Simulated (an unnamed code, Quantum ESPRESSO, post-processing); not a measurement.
# Thickness dependence of 2H-CrTe2, part 3 of 9

Wanted: polarisability and band edges of 2H-CrTe2, layer by layer.

Quantum ESPRESSO 7.5; plane-wave DFT, PBE, GBRV ultrasoft pseudopotentials; geometry by the unnamed code with PAW datasets.

So far. Step 3 (Self-consistent run, 1 layer: no field): The run needed 16 iterations to bring the estimated error under 1e-09 Ry; the largest force on any atom, held or free, is 0.11 eV/Å. Step 6 (Potential by pp.x, 1 layer): The slope in the vacuum is 0.100 eV/Å for an applied 0.10 V/Å, as it should be.

## 7. Bands along a path, 1 layer: no field

A bands run reads the converged density and follows the path given under K_POINTS.

Contents of n1.f0.bands.in:

```
&control
  prefix = 'n1.f0.bands'
  outdir = './out'
  pseudo_dir = './pseudo'
  calculation = 'bands'
  tefield = .true.
  dipfield = .true.
/
&system
  ibrav = 0
  nat = 3
  ntyp = 2
  ecutwfc = 40
  ecutrho = 200
  occupations = 'smearing'
  smearing = 'fd'
  degauss = 0.004
  edir = 3
  emaxpos = 0.97
  eopreg = 0.04
  eamp = 0.0
  nbnd = 17
/
&electrons
  conv_thr = 1e-07
  mixing_beta = 0.4
  electron_maxstep = 120
  mixing_mode = 'local-TF'
/
ATOMIC_SPECIES
  Te  127.6000  te_pbe_v1.uspp.F.UPF
  Cr  51.9961  cr_pbe_v1.5.uspp.F.UPF
CELL_PARAMETERS angstrom
  3.48203829269753 -0.00000000000000 -0.00000000000000
  -1.74101914634877 3.01553361842626 0.00000000000000
  -0.00000000000000 0.00000000000000 20.15537699810000
ATOMIC_POSITIONS crystal
  Te  0.333333333333 0.666666666667 0.415283855505
  Cr  0.000000000000 -0.000000000000 0.500000010347
  Te  0.333333333333 0.666666666667 0.584716134148
K_POINTS crystal_b
4
  0.0000000000 0.0000000000 0.0000000000 12
  0.5000000000 0.0000000000 0.0000000000 12
  0.3333333333 0.3333333333 0.0000000000 12
  0.0000000000 0.0000000000 0.0000000000 1
```

Launch:

```bash
$ cp -r out/n1.f0.save out/n1.f0.bands.save
$ cp out/n1.f0.xml out/n1.f0.bands.xml
$ OMP_NUM_THREADS=1 mpirun -n 4 pw.x -nk 4 -in n1.f0.bands.in > n1.f0.bands.out
```

Log:

```text
[banner, memory and clock lines left out]
Program PWSCF v.7.5 starts

          URL

     Presently no symmetry can be used with electric field

     Atomic positions and unit cell read from directory:
     ./out/n1.f0.bands.save/

     G-vector sticks info

     bravais-lattice index     =            0
     lattice parameter (alat)  =       6.5801  a.u.
     unit-cell volume          =    1428.1876 (a.u.)^3
     number of atoms/cell      =            3
     number of atomic types    =            2
     number of electrons       =        26.00
     number of Kohn-Sham states=           17
     kinetic-energy cutoff     =      40.0000  Ry
     charge density cutoff     =     200.0000  Ry
     Exchange-correlation=  SLA  PW   PBX  PBC
                           (   1   4   3   4   0   0   0)

     celldm(1)=   6.580099  celldm(2)=   0.000000  celldm(3)=   0.000000
     celldm(4)=   0.000000  celldm(5)=   0.000000  celldm(6)=   0.000000

     crystal axes: (cart. coord. in units of alat)
               a(1) = (   1.000000  -0.000000  -0.000000 )
               a(2) = (  -0.500000   0.866025   0.000000 )
               a(3) = (  -0.000000   0.000000   5.788385 )

     reciprocal axes: (cart. coord. in units 2 pi/alat)
               b(1) = (  1.000000  0.577350  0.000000 )
               b(2) = (  0.000000  1.154701  0.000000 )
               b(3) = (  0.000000  0.000000  0.172760 )

     PseudoPot. # 1 for Te read from file:
     ./pseudo/te_pbe_v1.uspp.F.UPF
     Pseudo is Ultrasoft + core correction, Zval =  6.0
     Generated by new atomic code, or converted to UPF format
     Using radial grid of  891 points,  5 beta functions with:
                l(1) =   0
                l(2) =   0
                l(3) =   1
                l(4) =   1
                l(5) =   2
     Q(r) pseudized with  6 coefficients,  rinner =    1.800   1.800   1.800
                                                       1.800   1.800

     PseudoPot. # 2 for Cr read from file:
     ./pseudo/cr_pbe_v1.5.uspp.F.UPF
     Pseudo is Ultrasoft + core correction, Zval = 14.0
     Generated by new atomic code, or converted to UPF format
     Using radial grid of  857 points,  6 beta functions with:
                l(1) =   0
                l(2) =   0
                l(3) =   1
                l(4) =   1
                l(5) =   2
                l(6) =   2
     Q(r) pseudized with  8 coefficients,  rinner =    0.950   0.950   0.950
                                                       0.950   0.950

     atomic species   valence    mass     pseudopotential
     Te                6.00   127.60000     Te( 1.00)
     Cr               14.00    51.99610     Cr( 1.00)

     No symmetry found

   Cartesian axes

     site n.     atom                  positions (alat units)
         1        Te     tau(   1) = (  -0.0000000   0.5773503   2.4038227  )
         2        Cr     tau(   2) = (   0.0000000   0.0000000   2.8941924  )
         3        Te     tau(   3) = (  -0.0000000   0.5773503   3.3845619  )

     number of k points=    37  Fermi-Dirac smearing, width (Ry)=  0.0040
                       cart. coord. in units 2pi/alat
        k(    1) = (   0.0000000   0.0000000   0.0000000), wk =   0.0540541
        k(    2) = (   0.0416667   0.0240563   0.0000000), wk =   0.0540541
        k(    3) = (   0.0833333   0.0481125   0.0000000), wk =   0.0540541
        k(    4) = (   0.1250000   0.0721688   0.0000000), wk =   0.0540541
        k(    5) = (   0.1666667   0.0962250   0.0000000), wk =   0.0540541
        k(    6) = (   0.2083333   0.1202813   0.0000000), wk =   0.0540541
        k(    7) = (   0.2500000   0.1443376   0.0000000), wk =   0.0540541
        k(    8) = (   0.2916667   0.1683938   0.0000000), wk =   0.0540541
        k(    9) = (   0.3333333   0.1924501   0.0000000), wk =   0.0540541
        k(   10) = (   0.3750000   0.2165064   0.0000000), wk =   0.0540541
        k(   11) = (   0.4166667   0.2405626   0.0000000), wk =   0.0540541
        k(   12) = (   0.4583333   0.2646189   0.0000000), wk =   0.0540541
        k(   13) = (   0.5000000   0.2886751   0.0000000), wk =   0.0540541
        k(   14) = (   0.4861111   0.3127314   0.0000000), wk =   0.0540541
        k(   15) = (   0.4722222   0.3367877   0.0000000), wk =   0.0540541
        k(   16) = (   0.4583333   0.3608439   0.0000000), wk =   0.0540541
        k(   17) = (   0.4444444   0.3849002   0.0000000), wk =   0.0540541
        k(   18) = (   0.4305556   0.4089564   0.0000000), wk =   0.0540541
        k(   19) = (   0.4166667   0.4330127   0.0000000), wk =   0.0540541
        k(   20) = (   0.4027778   0.4570690   0.0000000), wk =   0.0540541
        k(   21) = (   0.3888889   0.4811252   0.0000000), wk =   0.0540541
        k(   22) = (   0.3750000   0.5051815   0.0000000), wk =   0.0540541
        k(   23) = (   0.3611111   0.5292377   0.0000000), wk =   0.0540541
        k(   24) = (   0.3472222   0.5532940   0.0000000), wk =   0.0540541
        k(   25) = (   0.3333333   0.5773503   0.0000000), wk =   0.0540541
        k(   26) = (   0.3055556   0.5292377   0.0000000), wk =   0.0540541
        k(   27) = (   0.2777778   0.4811252   0.0000000), wk =   0.0540541
        k(   28) = (   0.2500000   0.4330127   0.0000000), wk =   0.0540541
        k(   29) = (   0.2222222   0.3849002   0.0000000), wk =   0.0540541
        k(   30) = (   0.1944444   0.3367877   0.0000000), wk =   0.0540541
        k(   31) = (   0.1666667   0.2886751   0.0000000), wk =   0.0540541
        k(   32) = (   0.1388889   0.2405626   0.0000000), wk =   0.0540541
        k(   33) = (   0.1111111   0.1924501   0.0000000), wk =   0.0540541
        k(   34) = (   0.0833333   0.1443376   0.0000000), wk =   0.0540541
        k(   35) = (   0.0555556   0.0962250   0.0000000), wk =   0.0540541
        k(   36) = (   0.0277778   0.0481125   0.0000000), wk =   0.0540541
        k(   37) = (   0.0000000   0.0000000   0.0000000), wk =   0.0540541

     Dense  grid:    68205 G-vectors     FFT dimensions: (  30,  30, 180)

     Smooth grid:    48771 G-vectors     FFT dimensions: (  27,  27, 160)

     The potential is recalculated from file :
     ./out/n1.f0.bands.save/charge-density

     negative rho (up, down):  2.847E-03 0.000E+00

     Adding external electric field

     Computed dipole along edir(3) :
        Dipole               -0.0000 Ry au,         -0.0000 Debye
        Dipole field         -0.0000 Ry au,

        Potential amp.        0.0000 Ry
        Total length         36.5646 bohr

     Starting wfcs are   18 randomized atomic wfcs

     Band Structure Calculation
     Davidson diagonalization with overlap

     ethr =  3.85E-10,  avg # of iterations = 24.2

[...]
-1.4232  -1.3591  -0.8044  -0.7852  -0.3855   2.7661   2.7899   2.8794
     2.9369

          k = 0.0833 0.0481 0.0000 (  6157 PWs)   bands (ev):

   -71.5407 -42.9190 -42.8907 -42.8892 -13.0154 -12.0032  -5.0815  -1.9074
    -1.5851  -1.3277  -0.8730  -0.8080  -0.3922   2.3513   2.4172   2.7055
     2.9259

          k = 0.1250 0.0722 0.0000 (  6155 PWs)   bands (ev):

   -71.5405 -42.9185 -42.8931 -42.8897 -12.8958 -11.8990  -4.9620  -1.9593
    -1.8585  -1.2769  -0.9789  -0.8743  -0.4115   1.8711   1.9840   2.4560
     2.9086

          k = 0.1667 0.0962 0.0000 (  6123 PWs)   bands (ev):

   -71.5403 -42.9179 -42.8961 -42.8905 -12.7318 -11.7563  -4.8007  -2.2426
    -2.0661  -1.2088  -1.1113  -1.0077  -0.4537   1.4414   1.6380   2.1679
     2.8863

          k = 0.2083 0.1203 0.0000 (  6127 PWs)   bands (ev):

   -71.5400 -42.9172 -42.8997 -42.8914 -12.5271 -11.5786  -4.6051  -2.7238
    -2.2824  -1.2584  -1.1810  -1.1266  -0.5261   1.1222   1.4639   1.8702
     2.8606

          k = 0.2500 0.1443 0.0000 (  6127 PWs)   bands (ev):

   -71.5397 -42.9164 -42.9036 -42.8923 -12.2878 -11.3713  -4.3909  -3.2664
    -2.6516  -1.4086  -1.3166  -1.0341  -0.6226   0.9233   1.4611   1.5833
     2.8334

          k = 0.2917 0.1684 0.0000 (  6098 PWs)   bands (ev):

   -71.5394 -42.9157 -42.9074 -42.8932 -12.0225 -11.1427  -4.2294  -3.7715
    -3.1336  -1.5518  -1.3874  -0.9362  -0.7214   0.8194   1.3205   1.5818
     2.8065

          k = 0.3333 0.1925 0.0000 (  6088 PWs)   bands (ev):

   -71.5392 -42.9150 -42.9110 -42.8941 -11.7447 -10.9049  -4.5316  -3.8028
    -3.6460  -1.6796  -1.4153  -0.8386  -0.7974   0.7750   1.0908   1.7777
     2.7817

          k = 0.3750 0.2165 0.0000 (  6092 PWs)   bands (ev):

   -71.5389 -42.9144 -42.9141 -42.8948 -11.4741 -10.6756  -5.0226  -4.1213
    -3.6140  -1.7854  -1.4219  -0.8344  -0.7482   0.7623   0.9010   2.0085
     2.7606

          k = 0.4167 0.2406 0.0000 (  6074 PWs)   bands (ev):

   -71.5388 -42.9165 -42.9139 -42.8954 -11.2389 -10.4787  -5.4383  -4.5076
    -3.4485  -1.8642  -1.4198  -0.8319  -0.6731   0.7574   0.7636   2.2334
     2.7445

          k = 0.4583 0.2646 0.0000 (  6076 PWs)   bands (ev):

   -71.5387 -42.9179 -42.9136 -42.8958 -11.0745 -10.3431  -5.7163  -4.7617
    -3.3411  -1.9129  -1.4159  -0.8091  -0.6223   0.6667   0.7683   2.4038
     2.7344

          k = 0.5000 0.2887 0.0000 (  6078 PWs)   bands (ev):

   -71.5386 -42.9184 -42.9135 -42.8959 -11.0149 -10.2942  -5.8145  -4.8507
    -3.3043  -1.9293  -1.4143  -0.7962  -0.6042   0.6356   0.7705   2.4687
     2.7309

          k = 0.4861 0.3127 0.0000 (  6076 PWs)   bands (ev):

   -71.5386 -42.9184 -42.9135 -42.8960 -11.0104 -10.2901  -5.8051  -4.8442
    -3.3016  -1.9500  -1.4125  -0.9140  -0.5400   0.6345   0.7749   2.4742
     2.6586

          k = 0.4722 0.3368 0.0000 (  6074 PWs)   bands (ev):

   -71.5386 -42.9182 -42.9135 -42.8964 -10.9971 -10.2779  -5.7769  -4.8249
    -3.2938  -2.0109  -1.4082  -1.1459  -0.4613   0.6311   0.7892   2.4665
     2.4971

          k = 0.4583 0.3608 0.0000 (  6088 PWs)   bands (ev):

   -71.5386 -42.9178 -42.9134 -42.8971 -10.9754 -10.2580  -5.7299  -4.7929
    -3.2815  -2.1095  -1.4371  -1.4027  -0.4030   0.6239   0.8160   2.2314
     2.5193

          k = 0.4444 0.3849 0.0000 (  6070 PWs)   bands (ev):

   -71.5386 -42.9174 -42.9133 -42.8980 -10.9461 -10.2312  -5.6644  -4.7489
    -3.2665  -2.2421  -1.7682  -1.3978  -0.3592   0.6111   0.8568   1.9844
     2.5548

          k = 0.4306 0.4090 0.0000 (  6092 PWs)   bands (ev):

   -71.5385 -42.9168 -42.9132 -42.8991 -10.9105 -10.1986  -5.5806  -4.6935
    -3.2517  -2.4037  -2.1206  -1.3942  -0.3228   0.5920   0.9110   1.7563
     2.5972

          k = 0.4167 0.4330 0.0000 (  6098 PWs)   bands (ev):

   -71.5385 -42.9161 -42.9132 -42.9004 -10.8700 -10.1618  -5.4789  -4.6281
    -3.2447  -2.5873  -2.4730  -1.3925  -0.2891   0.5666   0.9759   1.5603
     2.6440

          k = 0.4028 0.4571 0.0000 (  6090 PWs)   bands (ev):

   -71.5385 -42.9153 -42.9131 -42.9018 -10.8268 -10.1226  -5.3599  -4.5546
    -3.2715  -2.7884  -2.7838  -1.3927  -0.2551   0.5360   1.0474   1.4015
     2.6926

          k = 0.3889 0.4811 0.0000 (  6082 PWs)   bands (ev):

   -71.5384 -42.9144 -42.9130 -42.9033 -10.7834 -10.0834  -5.2245  -4.4759
    -3.4125  -2.9819  -2.9772  -1.3948  -0.2200   0.5016   1.1207   1.2799
     2.7400

          k = 0.3750 0.5052 0.0000 (  6072 PWs)   bands (ev):

   -71.5384 -42.9135 -42.9129 -42.9047 -10.7428 -10.0470  -5.0743  -4.3973
    -3.6745  -3.1674  -3.0243  -1.3980  -0.1847   0.4659   1.1903   1.1928
     2.7830

          k = 0.3611 0.5292 0.0000 (  6090 PWs)   bands (ev):

   -71.5384 -42.9128 -42.9126 -42.9060 -10.7087 -10.0167  -4.9129  -4.3274
    -3.9523  -3.3229  -3.0260  -1.4018  -0.1521   0.4326   1.1361   1.2492
     2.8181

          k = 0.3472 0.5533 0.0000 (  6096 PWs)   bands (ev):

   -71.5384 -42.9128 -42.9118 -42.9071 -10.6852  -9.9959  -4.7536  -4.2791
    -4.1912  -3.4277  -3.0196  -1.4049  -0.1277   0.4077   1.1054   1.2900
     2.8417

          k = 0.3333 0.5774 0.0000 (  6096 PWs)   bands (ev):

   -71.5383 -42.9128 -42.9115 -42.9075 -10.6764  -9.9882  -4.6644  -4.3088
    -4.2630  -3.4639  -3.0162  -1.4062  -0.1182   0.3980   1.0961   1.3050
     2.8503

          k = 0.3056 0.5292 0.0000 (  6091 PWs)   bands (ev):

   -71.5384 -42.9128 -42.9123 -42.9062 -10.7187 -10.0247  -4.8508  -4.2876
    -3.9990  -3.3502  -3.0374  -1.3983  -0.1574   0.4387   1.1251   1.2406
     2.8116

          k = 0.2778 0.4811 0.0000 (  6097 PWs)   bands (ev):

   -71.5385 -42.9132 -42.9131 -42.9038 -10.8565 -10.1427  -4.9493  -4.2484
    -3.5223  -3.1144  -3.1124  -1.3685  -0.2454   0.5345   1.0729   1.1919
     2.6971

          k = 0.2500 0.4330 0.0000 (  6101 PWs)   bands (ev):

   -71.5386 -42.9135 -42.9130 -42.9013 -11.0866 -10.3388  -4.8502  -4.0643
    -3.2764  -2.9885  -2.8434  -1.3097  -0.3325   0.6417   0.8812   1.2662
     2.5407

          k = 0.2222 0.3849 0.0000 (  6117 PWs)   bands (ev):

   -71.5388 -42.9141 -42.9117 -42.8989 -11.3827 -10.5916  -4.5818  -3.7338
    -3.4805  -2.5829  -2.4631  -1.2215  -0.3986   0.7226   0.7663   1.3122
     2.4134

          k = 0.1944 0.3368 0.0000 (  6111 PWs)   bands (ev):

   -71.5391 -42.9148 -42.9093 -42.8966 -11.7104 -10.8725  -4.2357  -3.6775
    -3.2902  -2.3463  -1.9658  -1.1136  -0.4546   0.7224   0.8568   1.3024
     2.3873

          k = 0.1667 0.2887 0.0000 (  6091 PWs)   bands (ev):

   -71.5394 -42.9157 -42.9059 -42.8946 -12.0385 -11.1552  -4.1991  -3.4949
    -2.7931  -2.1236  -1.5600  -1.0055  -0.5057   0.8322   1.0281   1.2670
     2.4712

          k = 0.1389 0.2406 0.0000 (  6097 PWs)   bands (ev):

   -71.5398 -42.9166 -42.9021 -42.8928 -12.3436 -11.4192  -4.4366  -2.9910
    -2.3578  -1.8547  -1.3134  -0.9169  -0.5192   1.0172   1.2893   1.3454
     2.6117

          k = 0.1111 0.1925 0.0000 (  6113 PWs)   bands (ev):

   -71.5401 -42.9175 -42.8980 -42.8913 -12.6094 -11.6499  -4.6825  -2.4652
    -2.1090  -1.4852  -1.2419  -0.8569  -0.4765   1.2965   1.4528   1.7767
     2.7513

          k = 0.0833 0.1443 0.0000 (  6147 PWs)   bands (ev):

   -71.5404 -42.9182 -42.8943 -42.8902 -12.8250 -11.8374  -4.8919  -2.0032
    -1.9853  -1.2682  -1.1458  -0.8211  -0.4249   1.7065   1.8009   2.2270
     2.8539

          k = 0.0556 0.0962 0.0000 (  6157 PWs)   bands (ev):

   -71.5406 -42.9188 -42.8913 -42.8893 -12.9833 -11.9752  -5.0493  -1.9185
    -1.6540  -1.3175  -0.9254  -0.7992  -0.3961   2.2200   2.2854   2.6081
     2.9113

          k = 0.0278 0.0481 0.0000 (  6167 PWs)   bands (ev):

   -71.5408 -42.9192 -42.8894 -42.8889 -13.0799 -12.0594  -5.1465  -1.8854
    -1.4409  -1.3557  -0.8137  -0.7855  -0.3860   2.7144   2.7435   2.8569
     2.9350

          k = 0.0000 0.0000 0.0000 (  6161 PWs)   bands (ev):

   -71.5408 -42.9194 -42.8887 -42.8887 -13.1124 -12.0877  -5.1793  -1.8756
    -1.3697  -1.3697  -0.7806  -0.7806  -0.3841   2.9407   2.9407   2.9424
     2.9424

     XML data file, pseudopotentials, collected wavefunctions

```

Numbers from this step:

| Item | Value |
| --- | --- |
| dipole along the normal | 0 e·Å |
| valence top, on the run's zero | -0.1182 eV |
| conduction bottom, on the run's zero | 0.3980 eV |

Band numbers count within the set of bands kept for display. Electronic bands along the path, in eV, zero at the highest filled level of the SCF mesh; v1 is the highest filled band, c1 the lowest empty one:

| point | v4 | v3 | v2 | v1 | c1 | c2 | c3 | c4 |
| --- | --- | --- | --- | --- | --- | --- | --- | --- |
| Γ | -1.25 | -0.66 | -0.66 | -0.27 | 3.06 | 3.06 | 3.06 | 3.06 |
| halfway | -1.29 | -1.20 | -0.92 | -0.50 | 1.04 | 1.58 | 1.70 | 2.95 |
| M | -1.81 | -1.30 | -0.68 | -0.49 | 0.75 | 0.89 | 2.59 | 2.85 |
| halfway | -2.47 | -2.35 | -1.27 | -0.17 | 0.68 | 1.09 | 1.68 | 2.76 |
| K | -3.35 | -2.90 | -1.29 | 0.00 | 0.52 | 1.21 | 1.42 | 2.97 |
| halfway | -2.01 | -1.44 | -0.89 | -0.39 | 0.95 | 1.15 | 1.39 | 2.59 |
| Γ | -1.25 | -0.66 | -0.66 | -0.27 | 3.06 | 3.06 | 3.06 | 3.06 |

Along this path the valence top lies at K and the conduction bottom at K.

## 8. Polarisability from the dipole between 0 and 0.1 V/A, 1 layer

This step gave:

```
change of slope in the vacuum : 0.09998 eV/Å
polarisability a cell         : 5.172 Å³
sheet polarisability 4πα/A    : 6.190 Å
```

Table of change of the potential energy, second field less first by z:

z (Å), change of the potential energy, second field less first (eV) and a bar from the least value:
```
      0.0     -0.348 #######
      0.5     -0.647 
      1.0     -0.597 #
      1.5     -0.547 ##
      2.0     -0.497 ####
      2.5     -0.447 #####
      3.0     -0.397 ######
      3.5     -0.347 #######
      4.0     -0.297 ########
      4.5     -0.247 #########
      5.0     -0.198 ###########
      5.5     -0.149 ############
      6.0     -0.103 #############
      6.5     -0.062 ##############
      7.0     -0.031 ###############
      7.5     -0.014 ###############
      8.0     -0.007 ###############
      8.5     -0.004 ###############
      9.0     -0.003 ###############
      9.5     -0.003 ###############
     10.0      0.000 ###############
     10.5      0.002 ###############
     11.0      0.003 ###############
     11.5      0.003 ###############
     12.0      0.006 ###############
     12.5      0.012 ################
     13.0      0.025 ################
     13.5      0.052 #################
     14.0      0.091 #################
     14.5      0.137 ###################
     15.0      0.185 ####################
     15.5      0.234 #####################
     16.0      0.284 ######################
     16.5      0.334 #######################
     17.0      0.384 ########################
     17.5      0.434 ##########################
     18.0      0.484 ###########################
     18.5      0.534 ############################
     19.0      0.584 #############################
     19.5      0.623 ##############################
     20.0     -0.094 #############
```

(Part 3 of 9 ends here.)

[Logs are printed without paths, hosts, clocks, repeated set-up lines and the standing remarks that a program may print on its own settings, such as how far it seeks lower states.]

[Hosts, paths, dates, database ids (printed as entryN), source tags and the programs' standing remarks are cut or masked in the printed files.]

[Maps of the electrostatic potential energy from the unnamed code leave out the sawtooth potential of an applied field or a dipole correction, so their vacuum need not be flat; planar profiles and work functions include it.]
